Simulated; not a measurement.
# Changing one interface of W/SiC/NbN, part 3 of 7

The clean W/SiC/NbN junction against two with a changed interface. The lower electrode is W bcc(001), the upper one NbN rock salt(001); the barrier is SiC zinc blende(001) (Si and Si faces). In the first transport cell, after relaxation, the nearest pair of electrode and barrier is W–Si at 2.66 Å, at a slant, at the lower face and N–Si at 3.25 Å, at a slant, at the upper one. Added layers are forced onto the same net, whatever their own spacing. All share a net of side 3.134 Å, which strains the lower electrode by -1.1 %, the upper one by +0.3 % and the barrier by +1.2 %, against typed lattice constants near PBE's. The first steps treat the bulk electrodes alone.

PBE DFT, plane waves, PAW files (the session's first sound run).

So far. Step 4 (Relaxing the interfaces, 21 atoms): The largest force component on a free atom ends at 0.016 eV/Å. At one or more of this run's solves the program warned of density in the dipole ramp over its bound, where dipole, forces and levels can be off.

## 5. T(E) of the junction, inserted clean, atomic planes in the barrier 9

This step: PBE DFT, plane waves, PAW files; ballistic transmission by layer matching between semi-infinite leads.

System of this step: W/SiC/NbN. The cell holds 44 atoms: 11 W, 5 Si, 4 C, 12 N and 12 Nb. Cell: a = 3.134 Å, b = 3.134 Å, c = 67.499 Å, α = 90.0°, β = 90.0°, γ = 90.0°. Regions: left electrode, 11 atoms (11 W); barrier, 9 atoms (5 Si and 4 C); right electrode, 24 atoms (12 N and 12 Nb). Vacuum lies along c.

The relaxed core is set between ideal electrode layers (this cell holds 9 atomic planes between the electrodes; where that differs from the relaxed slab, whole periods were copied in or cut out without a new relaxation), which the solver continues as semi-infinite leads. A wide energy window on a coarse mesh (12×12) shows where the Fermi level lies against the barrier's bands; the projected density of states shows how far the metals' states reach in.

input.yaml

```yaml
crystal:
  lattice:
    - [3.134, 0.0, 0.0]
    - [0.0, 3.134, 0.0]
    - [0.0, 0.0, 67.4992196825]
  atoms:
    - { symbol: W, position: [0.0, 0.0, 0.1037049026] }
    - { symbol: W, position: [0.5, 0.5, 0.127591066] }
    - { symbol: W, position: [0.0, 0.0, 0.1514772294] }
    - { symbol: W, position: [0.5, 0.5, 0.1753633928] }
    - { symbol: W, position: [0.0, 0.0, 0.1992495562] }
    - { symbol: W, position: [0.5, 0.5, 0.2231357196] }
    - { symbol: W, position: [0.0, 0.0, 0.247021883] }
    - { symbol: W, position: [0.5, 0.5, 0.2709080464] }
    - { symbol: W, position: [0.0, 0.0, 0.2947942099] }
    - { symbol: W, position: [0.5, 0.5, 0.3186803733] }
    - { symbol: W, position: [0.0, 0.0, 0.3414210706] }
    - { symbol: Si, position: [0.5, 0.5, 0.3633222517] }
    - { symbol: C, position: [0.0, 0.5, 0.3808521561] }
    - { symbol: Si, position: [0.0, 0.0, 0.3970555674] }
    - { symbol: C, position: [0.5, 0.0, 0.4129405889] }
    - { symbol: Si, position: [0.5, 0.5, 0.4291506866] }
    - { symbol: C, position: [0.0, 0.5, 0.4451003976] }
    - { symbol: Si, position: [0.0, 0.0, 0.4613039881] }
    - { symbol: C, position: [0.5, 0.0, 0.4771432244] }
    - { symbol: Si, position: [0.5, 0.5, 0.493805332] }
    - { symbol: "N", position: [0.0, 0.5, 0.5360496057] }
    - { symbol: Nb, position: [0.5, 0.0, 0.5367009182] }
    - { symbol: "N", position: [0.5, 0.0, 0.5688115806] }
    - { symbol: Nb, position: [0.0, 0.5, 0.5688115806] }
    - { symbol: "N", position: [0.0, 0.5, 0.6015599323] }
    - { symbol: Nb, position: [0.5, 0.0, 0.6015599323] }
    - { symbol: "N", position: [0.5, 0.0, 0.634308284] }
    - { symbol: Nb, position: [0.0, 0.5, 0.634308284] }
    - { symbol: "N", position: [0.0, 0.5, 0.6670566356] }
    - { symbol: Nb, position: [0.5, 0.0, 0.6670566356] }
    - { symbol: "N", position: [0.5, 0.0, 0.6998049873] }
    - { symbol: Nb, position: [0.0, 0.5, 0.6998049873] }
    - { symbol: "N", position: [0.0, 0.5, 0.732553339] }
    - { symbol: Nb, position: [0.5, 0.0, 0.732553339] }
    - { symbol: "N", position: [0.5, 0.0, 0.7653016907] }
    - { symbol: Nb, position: [0.0, 0.5, 0.7653016907] }
    - { symbol: "N", position: [0.0, 0.5, 0.7980500424] }
    - { symbol: Nb, position: [0.5, 0.0, 0.7980500424] }
    - { symbol: "N", position: [0.5, 0.0, 0.8307983941] }
    - { symbol: Nb, position: [0.0, 0.5, 0.8307983941] }
    - { symbol: "N", position: [0.0, 0.5, 0.8635467458] }
    - { symbol: Nb, position: [0.5, 0.0, 0.8635467458] }
    - { symbol: "N", position: [0.5, 0.0, 0.8962950974] }
    - { symbol: Nb, position: [0.0, 0.5, 0.8962950974] }
kpoints:
  mp_grid: { grid: [10, 10, 1] }
scf:
  occupations: { method: fermi_dirac, width: 0.1 }
  max_iter: 150
hamiltonian:
  xc: pbe
output:
  transmission:
    kmesh: [12, 12]
    e_range: [-2, 3]
    de: 0.1
    leads: [[4, 5], [32, 34]]
  dos: { projected: true, e_range: [-6, 5], de: 0.05 }
  write_potential: true
  write_density: true
  volumetric_format: npy
```

Run with:

```bash
dft run input.yaml --threads 4 --pin off --max-ram 12288MiB --backend cpu --events-out ev --progress --plain --runs-dir out
```

Numbers of over 12 decimals in the logs are rounded to 6 here.

The program printed:

```text
[...]
Crystal: 44 atoms, lattice volume = 662.974 Å³
Basis set: ecut = 420 eV, 13041 PW (Γ)
Bands: 247, of which v1, the nominal top of the filled ones, is band 203 counted from 1 (202 counted from 0)
Symmetry: 4 space group operations
[...]
k-points: 36 of 100
[...]
SCF iter   1: F=—  HF=-177669.915978 eV  |F-HF|=—  |Δ(HF+E_count)|=         —  Δρ=1.19e-2  dr2=1.60e2  ethr=1.77e-3  ⟨swp⟩=8.6  Hψ=43232  notcnv=0
[...]
SCF iter  10: F=-177669.382568 eV  HF=-177669.382568 eV  |F-HF|=6.26e-8  |Δ(HF+E_count)|=   3.63e-8  Δρ=1.25e-6  dr2=7.40e-8  ethr=2.46e-11  ⟨swp⟩=8.6  Hψ=24196  notcnv=0
SCF 1 converged in 10 iterations: F = -177669.382568 eV  dr2 = 7.40e-8
[...]
transmission: 348 of 3479 steps passed
transmission: 696 of 3479 steps passed
[...]
transmission: 3479 of 3479 steps passed
WARN: The output density's exchange-correlation potential varies sharply where the density is thin. Do not read a vacuum level from v_tot or v_xc, or from such a field of the output density. On a cell that repeats whose density bears no net charge and no dipole along the vacuum's axis use v_es (v_loc + v_h of the components); under efield.dipole_correction with no amplitude use v_es + v_field, which holds any externa [...]
SCF converged after 10 iterations
Free energy (F): -177669.382568 eV
[...]
Internal energy: -177668.706518 eV  (E = F + TS)
E sigma→0 (E₀):  -177669.044543 eV
Entropy (-TS):   -0.676051 eV (-15.365 meV/atom)
Fermi energy:    14.639295 eV
[...]
--- Band table (eV; the first three rows and the last of 36) ---
  k-point 0: bands = [... 199 lower, 13.7391, 13.8240, 13.8661, 13.8667, 13.9642, 14.0064, 14.0332, 14.2579, ... 40 higher]
  k-point 1: bands = [... 199 lower, 13.6741, 13.6788, 13.7696, 13.8679, 14.0180, 14.0625, 14.1338, 14.2983, ... 40 higher]
  k-point 2: bands = [... 199 lower, 13.7915, 13.8154, 13.8451, 13.9113, 13.9202, 13.9835, 14.0162, 14.2511, ... 40 higher]
  k-point 35: bands = [... 199 lower, 14.4326, 14.7862, 14.8244, 15.0285, 15.1229, 15.3228, 15.5197, 15.5539, ... 40 higher]
--- Transmission ---
  basis      : 89 plane waves across, 71 finite elements along
  points     : 49, standing for a mesh of 12 x 12
  energies   : 51 from -2.000000 to 3.000000 eV about the Fermi level, 0.100000 eV apart; the leads are filled to 0.000000 eV, and channels, transmission and decay are at 0.000000 eV
  crystal 0  : W1, at the sites [4, 5], period 1.6123 Å, over 16.12 Å; its Hamiltonian steps by up to 60.6 meV: too much for a lead, lay more layers or, if its atoms are ordered, name the step of that order
    offset         : up to 0.0000 Å between an atom of the period and one for which it stands
    channels       : 1.375000e0 a spin
    conductance    : none, the energies end too early or step too widely for 300 K: set another output.transmission.e_range or a lower de, or, where they end at an eighth of basis.ecutwfc, a higher one
    slowest decay  : 0.0589 /Å at (0.2500, 0.2500)
  crystal 1  : N1Nb1, at the sites [32, 34], period 2.2105 Å, over 24.32 Å; its Hamiltonian steps by up to 8.2 meV
[...]
channels       : 1.986111e0 a spin
[...]
slowest decay  : 0.0163 /Å at (0.5000, 0.3333)
  junction   : crystal 0 to crystal 1, 14.95 to 47.64 Å
    transmission   : 3.798714e-3 a spin
[...]
```

The job ended after 12 min (4 threads of Arm Neoverse V1, shared host; peak memory 7.7 GiB; 45 min of CPU time).

This step gave:

```yaml
free_energy: -177669.3826 eV
fermi_energy: 14.64 eV
level_to_which_the_leads_are_filled: 0 eV from the Fermi level
transmission_at_the_fermi_level_a_spin_zone_mean: 0.003799
channels_of_the_lower_lead: 1.375
channels_of_the_upper_lead: 1.986
potential_step_in_the_lower_lead: 60.6 meV
potential_step_in_the_upper_lead: 8.2 meV
```

One spin. Transmission, zone mean against energy, zero at the Fermi level:

```tsv
energy (eV)	transmission, zone mean
-2.00	0.0263
-1.80	0.0109
-1.50	0.0486
-1.30	0.0925
-1.00	0.0133
-0.80	0.00503
-0.60	0.00555
-0.30	0.00790
-0.10	0.0161
0.00	0.00380
0.10	0.00632
0.40	0.00237
0.60	0.00507
0.90	0.00689
1.10	0.0106
1.30	0.0178
1.60	0.0332
1.80	0.0358
2.00	0.0345
2.30	0.0291
2.50	0.0532
2.80	0.128
3.00	0.0862
```

One spin. Open channels, zone mean against energy, zero at the Fermi level:

```tsv
energy (eV)	lower lead	upper lead
-2.00	2.66	0.993
-1.80	2.72	1.06
-1.50	2.19	1.31
-1.30	1.81	1.42
-1.00	1.37	1.36
-0.80	1.24	1.61
-0.60	1.15	1.64
-0.30	1.15	1.86
-0.10	1.24	1.85
0.00	1.38	1.99
0.10	1.38	1.99
0.40	1.43	2.15
0.60	1.90	2.10
0.90	2.33	2.51
1.10	2.19	2.62
1.30	2.28	2.62
1.60	2.56	2.47
1.80	2.5	2.55
2.00	2.36	1.97
2.30	1.91	1.63
2.50	1.94	1.66
2.80	2.43	1.33
3.00	2.01	1.47
```

Transmission over k1 and k2. At 0.0000 eV from the Fermi level; zeros and values more than six decades under the largest are shown at that floor.

log10 of the mean of each cell; the least values stand at a floor. Values, 12 rows by 12 columns:
```
-1.6 -6.9 -6.9 -6.9 -6.9 -3.2 -2.2 -3.2 -6.9 -6.9 -6.9 -6.9
-6.9 -6.9 -6.9 -6.9 -6.9 -3.3 -2.8 -3.3 -6.9 -6.9 -6.9 -6.9
-6.9 -6.9 -6.9 -6.9 -6.9 -2.3 -4.6 -2.3 -6.9 -6.9 -6.9 -6.9
-6.9 -6.9 -6.9 -6.9 -2.5 -2.2 -4.8 -2.2 -2.5 -6.9 -6.9 -6.9
-2.7 -2.9 -2.4 -2.6 -2.6 -2.6 -2.9 -2.6 -2.6 -2.6 -2.4 -2.9
-6.9 -3.8 -2.1 -3.9 -4.3 -3.5 -1.2 -3.5 -4.3 -3.9 -2.1 -3.8
-2.7 -2.9 -2.4 -2.6 -2.6 -2.6 -2.9 -2.6 -2.6 -2.6 -2.4 -2.9
-6.9 -6.9 -6.9 -6.9 -2.5 -2.2 -4.8 -2.2 -2.5 -6.9 -6.9 -6.9
-6.9 -6.9 -6.9 -6.9 -6.9 -2.3 -4.6 -2.3 -6.9 -6.9 -6.9 -6.9
-6.9 -6.9 -6.9 -6.9 -6.9 -3.3 -2.8 -3.3 -6.9 -6.9 -6.9 -6.9
-1.6 -6.9 -6.9 -6.9 -6.9 -3.2 -2.2 -3.2 -6.9 -6.9 -6.9 -6.9
-6.9 -0.9 -6.9 -6.9 -6.9 -2.4 -6.9 -2.4 -6.9 -6.9 -6.9 -0.9
```
Columns: k1 (b1) from -0.5 to 0.417; rows upwards: k2 (b2) from -0.5 to 0.417.

Open channels of the lower lead over k1 and k2. At 0.0000 eV from the Fermi level.

Ten even steps from '_' (0.00) to '@' (5.00):
```
==________::@@::________
__________==**==________
________::==%%==::______
______::==========::____
%%::======%%%%%%======::
%%@@**%%==%%%%%%==%%**@@
%%::======%%%%%%======::
______::==========::____
________::==%%==::______
__________==**==________
==________::@@::________
====______%%%%%%______==
```
Columns: k1 (b1) from -0.5 to 0.417; rows upwards: k2 (b2) from -0.5 to 0.417.

Open channels of the upper lead over k1 and k2. At 0.0000 eV from the Fermi level.

Ten even steps from '0' (0.00) to '9' (4.00):
```
555552725555
055555755555
555707570755
555095559055
525757575752
077555955577
525757575752
555095559055
555707570755
055555755555
555552725555
550555055505
```
Columns: k1 (b1) from -0.5 to 0.417; rows upwards: k2 (b2) from -0.5 to 0.417.

Projected DOS an atom over height of the atomic layer and energy from the Fermi level. Layers: W W W W W W W W W W W Si C Si C Si C Si C Si NbN NbN NbN NbN NbN NbN NbN NbN NbN NbN NbN NbN; projections on atoms miss part of the total, and the computed bands can run out at the top of the range; a column is the mean of 2 neighbouring layers, the last of those left over.

Ten even steps from '0' (0.03 states/eV) to '9' (1.65 states/eV), each cell a mean:
```
9656730001777767
7544520001554456
5354530001444444
3232320001333333
6222220001222224
8211120001222223
8222230001222222
4222230002222222
4433320005211111
7777530012111111
7899730111111111
7777741222000000
8777741222011100
7998842332000000
4678842332000000
4334532332000000
7422332333200001
3565432322311113
3555532221311114
3555521111523325
2434522222544445
1444422211799987
```
Columns: height of the atomic layer (Å) from 7.81 to 59.4 (not evenly spaced); rows upwards: energy from the Fermi level (eV) from -6 to 1.7.

At the Fermi level the transmission is 0.0038, as a zone mean for one spin on this coarse mesh. At the Fermi level the layers of this cell's barrier hold from 0.021 to 0.34 states an eV and atom. In the worse lead the potential repeats within 61 meV, which the program flags as too much for a lead, so G carries that doubt.

## 6. Conductance on a fine mesh, inserted clean, atomic planes in the barrier 9

The conductance needs T(E) within ten thermal energies of the Fermi level, on steps under 1.5 kT, and a finer mesh (26×26), since the current can rest on few wavevectors.

input.yaml, as its differences from that of step 5:

```diff
@@ -59,9 +59,5 @@
   transmission:
-    kmesh: [12, 12]
-    e_range: [-2, 3]
-    de: 0.1
+    kmesh: [26, 26]
+    e_range: [-0.26, 0.27]
+    de: 0.0375
     leads: [[4, 5], [32, 34]]
-  dos: { projected: true, e_range: [-6, 5], de: 0.05 }
-  write_potential: true
-  write_density: true
-  volumetric_format: npy
```

The program printed:

```text
[...]
Crystal: 44 atoms, lattice volume = 662.974 Å³
Basis set: ecut = 420 eV, 13041 PW (Γ)
Bands: 247, of which v1, the nominal top of the filled ones, is band 203 counted from 1 (202 counted from 0)
Symmetry: 4 space group operations
[...]
k-points: 36 of 100
[...]
SCF iter   1: F=—  HF=-177669.915978 eV  |F-HF|=—  |Δ(HF+E_count)|=         —  Δρ=1.19e-2  dr2=1.60e2  ethr=1.77e-3  ⟨swp⟩=8.6  Hψ=43232  notcnv=0
[...]
SCF iter  10: F=-177669.382568 eV  HF=-177669.382568 eV  |F-HF|=6.26e-8  |Δ(HF+E_count)|=   3.63e-8  Δρ=1.25e-6  dr2=7.40e-8  ethr=2.46e-11  ⟨swp⟩=8.6  Hψ=24196  notcnv=0
SCF 1 converged in 10 iterations: F = -177669.382568 eV  dr2 = 7.40e-8
[...]
transmission: 1196 of 11956 steps passed
transmission: 2392 of 11956 steps passed
[...]
transmission: 11956 of 11956 steps passed
SCF converged after 10 iterations
Free energy (F): -177669.382568 eV
[...]
Internal energy: -177668.706518 eV  (E = F + TS)
E sigma→0 (E₀):  -177669.044543 eV
Entropy (-TS):   -0.676051 eV (-15.365 meV/atom)
Fermi energy:    14.639295 eV
[...]
--- Band table (eV; the first three rows and the last of 36) ---
  k-point 0: bands = [... 199 lower, 13.7391, 13.8240, 13.8661, 13.8667, 13.9642, 14.0064, 14.0332, 14.2579, ... 40 higher]
  k-point 1: bands = [... 199 lower, 13.6741, 13.6788, 13.7696, 13.8679, 14.0180, 14.0625, 14.1338, 14.2983, ... 40 higher]
  k-point 2: bands = [... 199 lower, 13.7915, 13.8154, 13.8451, 13.9113, 13.9202, 13.9835, 14.0162, 14.2511, ... 40 higher]
  k-point 35: bands = [... 199 lower, 14.4326, 14.7862, 14.8244, 15.0285, 15.1229, 15.3228, 15.5197, 15.5539, ... 40 higher]
--- Transmission ---
  basis      : 89 plane waves across, 61 finite elements along
  points     : 196, standing for a mesh of 26 x 26
  filling    : by the input's occupations and mesh, since the crystals that have channels conduct as metals do. If one of these is a semiconductor, that mesh has misplaced its level
[...]
filled         : 47.2 meV under the level at which it is neutral
    channels       : 1.210059e0 a spin
    conductance    : 9.4875e14 S/m² at 300 K; may be off by some 0.0 % by where its bands' edges are placed, 5.6 % from the k-mesh, 2.4 % from the distance to neutral
    slowest decay  : 0.0489 /Å at (0.4231, 0.1154)
[...]
filled         : 10.4 meV over the level at which it is neutral
    channels       : 1.872781e0 a spin
[...]
slowest decay  : 0.0060 /Å at (0.0769, 0.3077)
  junction   : crystal 0 to crystal 1, 14.95 to 47.64 Å
    transmission   : 7.512450e-3 a spin
    conductance    : 5.7085e12 S/m² at 300 K (3.2947e12 on every other point, 5.6590e12 on every other energy)
    error estimate : 0.9 % from the energy spacing and 1.6 % from band edges of the leads and from resonances (wavevectors taken as independent; lower de), 80.9 % from the k-mesh, 86.5 % from the steps of its leads' Hamiltonians or their offsets (lay more layers), 7.5 % from the distance to neutral
    resistance     : 1.7431e-1 Ω µm² beyond half of each lead's own
```

It took 13 min on 4 threads; peak memory 6 GiB; 46 min of CPU time.

This step gave:

| Property | Result |
| --- | --- |
| transmission at the Fermi level (a spin, zone mean) | 0.007512 |
| channels of the lower lead | 1.210 |
| channels of the upper lead | 1.873 |
| ballistic conductance of the lower lead | 9.49e14 S/m² |
| ballistic conductance of the upper lead | 1.46e15 S/m² |
| junction conductance | 5.71e12 S/m² |
| error estimates by source, in the log's order | 0.9, 1.6, 80.9, 86.5, 7.5 % |
| resistance-area product beyond the leads | 0.1743 Ω um² |

One spin. Transmission, zone mean against energy, zero at the Fermi level:

```tsv
energy (eV)	transmission, zone mean
-0.260	0.00746
-0.223	0.00728
-0.185	0.00763
-0.147	0.00712
-0.110	0.00742
-0.072	0.00695
-0.035	0.00495
0.003	0.00751
0.040	0.00929
0.077	0.00599
0.115	0.00725
0.152	0.00725
0.190	0.00794
0.228	0.00865
0.265	0.00978
```

One spin. Table of open channels, zone mean by energy, zero at the Fermi level:

```tsv
energy (eV)	lower lead	upper lead
-0.260	1.09	1.80
-0.223	1.14	1.80
-0.185	1.14	1.86
-0.147	1.12	1.87
-0.110	1.13	1.93
-0.072	1.16	1.92
-0.035	1.18	1.87
0.003	1.21	1.87
0.040	1.23	1.81
0.077	1.26	1.87
0.115	1.21	1.97
0.152	1.25	1.98
0.190	1.33	2.00
0.228	1.36	1.99
0.265	1.44	1.96
```

Transmission over k1 and k2. At 0.0025 eV from the Fermi level; zeros and values more than six decades under the largest are shown at that floor.

log10 of the mean of each cell; the least values stand at a floor. Values, 12 rows by 16 columns:
```
-1.3 -0.7 -6.4 -6.4 -6.4 -6.4 -3.3 -2.1 -2.3 -2.4 -4.9 -6.4 -6.4 -6.4 -1.2 -0.8
-6.4 -6.4 -6.4 -6.4 -6.4 -6.4 -3.7 -2.3 -2.1 -2.7 -4.5 -6.4 -6.4 -6.4 -6.4 -6.4
-6.4 -6.4 -6.4 -6.4 -6.4 -5.0 -2.7 -2.7 -3.1 -2.5 -3.1 -5.8 -6.4 -6.4 -6.4 -6.4
-6.4 -6.4 -6.4 -6.4 -3.5 -2.8 -2.2 -2.5 -3.4 -2.3 -2.4 -3.0 -4.0 -6.4 -6.4 -6.4
-2.9 -3.2 -2.7 -2.9 -2.3 -2.5 -2.9 -2.6 -2.8 -2.6 -2.8 -2.3 -2.5 -2.7 -3.0 -3.1
-2.9 -2.5 -1.7 -2.6 -2.8 -2.9 -3.0 -1.8 -1.4 -2.2 -3.0 -2.9 -2.8 -2.0 -1.9 -3.2
-2.6 -2.5 -1.8 -2.7 -2.4 -2.6 -2.9 -2.0 -1.8 -2.3 -2.8 -2.5 -2.5 -2.2 -1.9 -2.8
-3.8 -5.0 -6.4 -3.5 -2.6 -2.5 -2.5 -2.6 -3.1 -2.5 -2.6 -2.4 -2.9 -3.9 -6.4 -4.5
-6.4 -6.4 -6.4 -6.4 -5.4 -3.4 -2.3 -2.6 -3.5 -2.3 -2.5 -4.0 -6.4 -6.4 -6.4 -6.4
-6.4 -6.4 -6.4 -6.4 -6.4 -6.4 -3.1 -2.5 -2.6 -2.6 -3.6 -6.4 -6.4 -6.4 -6.4 -6.4
-1.7 -1.0 -6.4 -6.4 -6.4 -6.4 -4.0 -2.4 -2.2 -2.8 -6.4 -6.4 -6.4 -6.4 -1.4 -1.1
-1.4 -0.9 -6.4 -6.4 -6.4 -6.4 -3.0 -1.9 -2.2 -2.2 -4.5 -6.4 -6.4 -6.4 -1.4 -0.9
```
Columns: k1 (b1) from -0.5 to 0.462; rows upwards: k2 (b2) from -0.5 to 0.462.

G = 5.7e12 S/m² (1/G = 0.175 Ω µm²). The largest error estimate is 86 %, from the leads' potential steps. In the worse lead the potential repeats within 61 meV, which the program flags as too much for a lead, so G carries that doubt. By hand, Landauer's formula with T at one energy: G = (e²/h) ΣT / A = 3.874e-5 S × 0.0150 / 9.822 Å² = 5.9e12 S/m², with T summed over both spins. The printed value averages T over the Fermi window and is 0.96 times this.

(Continued in part 4 of 7.)

[Logs are printed without paths, hosts, clocks, repeated set-up lines and the standing remarks that a program may print on its own settings, such as how far it seeks lower states.]

[Hosts, paths, dates, database ids (printed as entryN), source tags and the programs' standing remarks are cut or masked in the printed files.]
